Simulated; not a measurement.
# How many bands does the GW gap of BN (honeycomb monolayer) need?, part 2 of 2

Wanted: a G0W0 gap for BN (honeycomb monolayer) that is converged in bands and cutoff, or an estimate of the limit.

G0W0 on PBE, plane waves, PAW; PAW set soft_1. Known limits of the many-body steps: not at the basis limit; coarse mesh for a sheet.

So far. Step 5 (609 empty bands, screening to 165 eV): Against the run with 12×12×1 mesh, 331 empty bands, screening to 110 eV, PAW set soft_1 files, the gap moves by +0.18 eV.

### 6. Changing the k mesh: 6×6×1 mesh, 154 empty bands, screening to 66 eV, PAW set soft_1 files

Only the mesh changes. It samples the long-range screening, which converges on its own terms. Bands and cutoff differ from the step before, so it is read against an earlier run that matches them.

input.yaml reads:

```yaml
crystal:
  lattice:
    - [2.5113596671, 0.0, 0.0]
    - [-1.2556798335, 2.1749012698, 0.0]
    - [0.0, 0.0, 23.2]
  atoms:
    - { symbol: B, position: [0.3333333333, 0.6666666667, 0.4999996742] }
    - { symbol: "N", position: [0.6666666667, 0.3333333333, 0.5000003258] }
  periodic: [true, true, false]
kpoints:
  mp_grid: { grid: [6, 6, 1] }
hamiltonian:
  xc: pbe
  pseudopotentials: { kind: paw, paw: { folder: soft_1 } }
scf:
  occupations: { method: fixed }
gw:
  n_empty_bands: 154
  ecut_chi: 66.0
  qp_bands: [v2, c2]
  qp_kpoints: band_edges
  screening: { model: contour_deformation }
```

Run with:

```sh
dft run input.yaml --threads 3 --pin off --max-ram 92160MiB --backend cuda --events-out ev --progress --plain --runs-dir out --devices 1 --max-vram 13GiB
```

Numbers of over 12 decimals in the logs are rounded to 6 here.

The log of the run:

```text
[...]
GPUs: using 1 of 1 available (devices: 1).
[...]
GPU FFT provider: cuFFT
GPU libraries: cuBLAS 13.8.2, cuFFT 12.4.0, cuSOLVER 12.3.4
Crystal: 2 atoms, lattice volume = 126.717 Å³
Basis set: ecut = 420 eV, 2471 PW (Γ)
Bands: 8, of which v1, the nominal top of the filled ones, is band 4 counted from 1 (3 counted from 0)
Symmetry: 12 space group operations
[...]
1     6      0.6072    -0.7916    -0.9798    -2.1584  0.9336     0.9952     0.9941  root
[...]
6     3    -12.9717   -23.9015     5.0671   -17.2967  0.7320   -14.5800   -14.5095  root
     6     4     -5.8184   -20.6114     2.4519   -17.1762  0.7942    -6.8147    -6.8017  root
     6     5     -1.1546    -6.0530    -3.8161   -11.4614  0.8159     0.4749     0.4377  root
     6     6      6.5330    -2.4724    -3.2409    -6.7903  0.8760     7.5203     7.6100  root
[key lines of the parts left out:]
SCF converged after 8 iterations
Free energy (F): -542.434036 eV
Fermi energy:    -5.818395 eV
```

Wall time 8.1 s (1 × NVIDIA H100 80GB HBM3 (shared by 6 runs) with 3 threads of AMD EPYC 7R13 (Zen 3), shared host); peak memory 1.1 GiB.

This step gave:

* bands summed: 158
* plane waves in the screening matrix: 169
* G0W0 gap on the mesh: 6.307 eV
* k of the valence top: 0.3333, 0.3333, 0
* k of the conduction bottom: 0, 0, 0
* starting gap on the mesh: 4.664 eV
* least direct G0W0 gap on the computed points: 7.239 eV

Against the run with 12×12×1 mesh, 154 empty bands, screening to 66 eV, PAW set soft_1 files, the gap moves by −0.002 eV.

### 7. Changing the k mesh: 3×3×1 mesh, 154 empty bands, screening to 66 eV, PAW set soft_1 files

input.yaml: that of step 6 with these lines changed.

```diff
@@ -10,3 +10,3 @@
 kpoints:
-  mp_grid: { grid: [6, 6, 1] }
+  mp_grid: { grid: [3, 3, 1] }
 hamiltonian:
```

The log of the run:

```text
[...]
GPUs: using 1 of 1 available (devices: 1).
[...]
GPU FFT provider: cuFFT
GPU libraries: cuBLAS 13.8.2, cuFFT 12.4.0, cuSOLVER 12.3.4
Crystal: 2 atoms, lattice volume = 126.717 Å³
Basis set: ecut = 420 eV, 2471 PW (Γ)
Bands: 8, of which v1, the nominal top of the filled ones, is band 4 counted from 1 (3 counted from 0)
Symmetry: 12 space group operations
[...]
1     5      1.2165    -7.0302    -3.9576   -12.5990  0.7905     2.8900     2.8276  root
     1     6      2.2167    -2.1099    -2.2891    -5.0594  0.8686     2.8835     2.8770  root
     2     3    -12.9436   -23.8177     5.1535   -17.2834  0.7246   -14.3804   -14.3244  root
     2     4     -5.7727   -20.8691     2.8462   -17.1603  0.7732    -6.6497    -6.6352  root
     2     5     -1.1556    -5.7522    -4.2401   -11.4287  0.7945     0.3251     0.2808  root
     2     6      6.5189    -2.4798    -3.4769    -6.7950  0.8228     7.3710     7.3572  root
[key lines of the parts left out:]
SCF converged after 7 iterations
Free energy (F): -542.333227 eV
Fermi energy:    -5.772692 eV
```

Wall time 7.2 s (1 × NVIDIA H100 80GB HBM3 (shared by 6 runs) with 3 threads); peak memory 1 GiB.

Numbers from this step:

| Item | Value |
| --- | --- |
| bands summed | 158 |
| plane waves in the screening matrix | 169 |
| G0W0 gap on the mesh | 5.961 eV |
| k of the valence top | 0.3333, 0.3333, 0 |
| k of the conduction bottom | 0, 0, 0 |
| starting gap on the mesh | 4.617 eV |
| least direct G0W0 gap on the computed points | 6.916 eV |

Against the run with 6×6×1 mesh, 154 empty bands, screening to 66 eV, PAW set soft_1 files, the gap moves by −0.35 eV, while the start moved by −0.05 eV.

### 8. Changing the k mesh: 18×18×1 mesh, 154 empty bands, screening to 66 eV, PAW set soft_1 files

input.yaml: that of step 7 with these lines changed.

```diff
@@ -10,3 +10,3 @@
 kpoints:
-  mp_grid: { grid: [3, 3, 1] }
+  mp_grid: { grid: [18, 18, 1] }
 hamiltonian:
```

The log of the run:

```text
[...]
GPUs: using 1 of 1 available (devices: 1).
[...]
GPU FFT provider: cuFFT
GPU libraries: cuBLAS 13.8.2, cuFFT 12.4.0, cuSOLVER 12.3.4
Crystal: 2 atoms, lattice volume = 126.717 Å³
Basis set: ecut = 420 eV, 2471 PW (Γ)
Bands: 8, of which v1, the nominal top of the filled ones, is band 4 counted from 1 (3 counted from 0)
Symmetry: 12 space group operations
[...]
1     6     -0.1336    -0.6025    -0.8877    -1.8159  0.9402     0.1925     0.1919  root
[...]
36     3    -12.9720   -23.9063     5.0590   -17.2967  0.7312   -14.5890   -14.5226  root
    36     4     -5.8182   -20.5633     2.4157   -17.1766  0.7961    -6.8013    -6.7892  root
    36     5     -1.1546    -6.1003    -3.7740   -11.4613  0.8178     0.4676     0.4324  root
    36     6      6.5334    -2.4724    -3.2564    -6.7901  0.8896     7.5934     7.5947  root
[key lines of the parts left out:]
SCF converged after 7 iterations
Free energy (F): -542.434244 eV
Fermi energy:    -5.818246 eV
```

The job ended after 89 s (1 × NVIDIA H100 80GB HBM3 (shared by 6 runs) with 3 threads; peak memory 1.5 GiB; 2.6 min of CPU time).

Numbers from this step:

| Quantity | Value |
| --- | --- |
| bands summed | 158 |
| plane waves in the screening matrix | 169 |
| G0W0 gap on the mesh | 6.308 eV |
| k of the valence top | 0.3333, 0.3333, 0 |
| k of the conduction bottom | 0, 0, 0 |
| starting gap on the mesh | 4.664 eV |
| least direct G0W0 gap on the computed points | 7.222 eV |

Against the run with 3×3×1 mesh, 154 empty bands, screening to 66 eV, PAW set soft_1 files, the gap moves by +0.35 eV, while the start moved by +0.05 eV.

### 9. The runs together

Times are wall times on 1 × NVIDIA H100 80GB HBM3 (shared by 6 runs) with 3 threads of AMD EPYC 7R13 (Zen 3), shared host, good to a factor of about two.

```csv
mesh,files,frequency,bands summed,cutoff (eV),start (eV),G0W0 (eV),time,host memory (GiB)
12×12×1,PAW set soft_1,contour deformation,58,33,4.664,6.097,14 s,1.0
12×12×1,PAW set soft_1,contour deformation,158,66,4.664,6.308,21 s,1.2
12×12×1,PAW set soft_1,contour deformation,335,110,4.664,6.579,36 s,1.8
12×12×1,PAW set soft_1,contour deformation,613,165,4.664,6.758,1.7 min,3.1
6×6×1,PAW set soft_1,contour deformation,158,66,4.664,6.307,8.1 s,1.1
3×3×1,PAW set soft_1,contour deformation,158,66,4.617,5.961,7.2 s,1.0
18×18×1,PAW set soft_1,contour deformation,158,66,4.664,6.308,89 s,1.5
```

The parts of the quasiparticle energy at the two band edges (eV; QP = start + Σx + Σc − Vxc):

```csv
run,edge,start,Σx,Σc,Vxc,Z,QP
58 bands,valence top,-5.82,-20.57,2.65,-17.18,0.81,-6.56
58 bands,conduction bottom,-1.12,-1.46,-1.71,-3.84,0.90,-0.46
158 bands,valence top,-5.82,-20.57,2.42,-17.18,0.80,-6.79
158 bands,conduction bottom,-1.12,-1.46,-1.73,-3.84,0.90,-0.48
335 bands,valence top,-5.82,-20.57,2.14,-17.18,0.79,-7.07
335 bands,conduction bottom,-1.12,-1.46,-1.74,-3.84,0.90,-0.49
613 bands,valence top,-5.82,-20.57,1.95,-17.18,0.79,-7.26
613 bands,conduction bottom,-1.12,-1.46,-1.75,-3.84,0.90,-0.50
```

 Where G0W0 reorders the edges (58 bands, 158 bands, 335 bands and 613 bands), the two states listed lie further apart at the start than the starting gap.

### 10. Summary of results

```yaml
58_bands_33_ev: 6.097 eV
158_bands_66_ev: 6.308 eV
335_bands_110_ev: 6.579 eV
613_bands_165_ev: 6.758 eV
estimated_limit_in_bands_and_cutoff: 6.97 eV
mesh_and_start: 12×12×1, PBE
```

**Reading.** A line in one over the bands through the two highest rungs gives 6.97 eV, +0.21 eV from the top rung; the pair below gives 6.82 eV, so the estimate is still climbing. The rungs stand 0.88 eV (58 bands), 0.66 eV (158 bands), 0.39 eV (335 bands) and 0.21 eV (613 bands) from it. From 58 to 613 bands the gap moves by +0.66 eV while the time grows 7.5-fold. Σc changes by −0.70 eV at the valence top and −0.04 eV at the conduction bottom, so the valence edge carries most of the change. On the 6×6×1 mesh in place of 12×12×1 the gap differs by −0.002 eV, of which +0.0001 eV is already in the start. On the 3×3×1 mesh in place of 12×12×1 the gap differs by −0.35 eV, of which −0.05 eV is already in the start. On the 18×18×1 mesh in place of 12×12×1 the gap differs by −0.0001 eV, of which +0.00 eV is already in the start. The mesh in the plane is coarse for a sheet; gap and any exciton binding can still move on denser ones.

[Paths, hosts, dates, memory and timing lines, banners, echoed tables and standing remarks are left out of the program output.]

[Logs are printed without paths, hosts, clocks, repeated set-up lines and the standing remarks that a program may print on its own settings, such as how far it seeks lower states.]

[Runs of the session that timed out or met a known fault of the program may be left out.]

[Cells called generated may have been cut or substituted from an entry of the Crystallography Open Database or the Materials Project.]

[Hosts, paths, dates, database ids (printed as entryN), source tags and the programs' standing remarks are cut or masked in the printed files.]
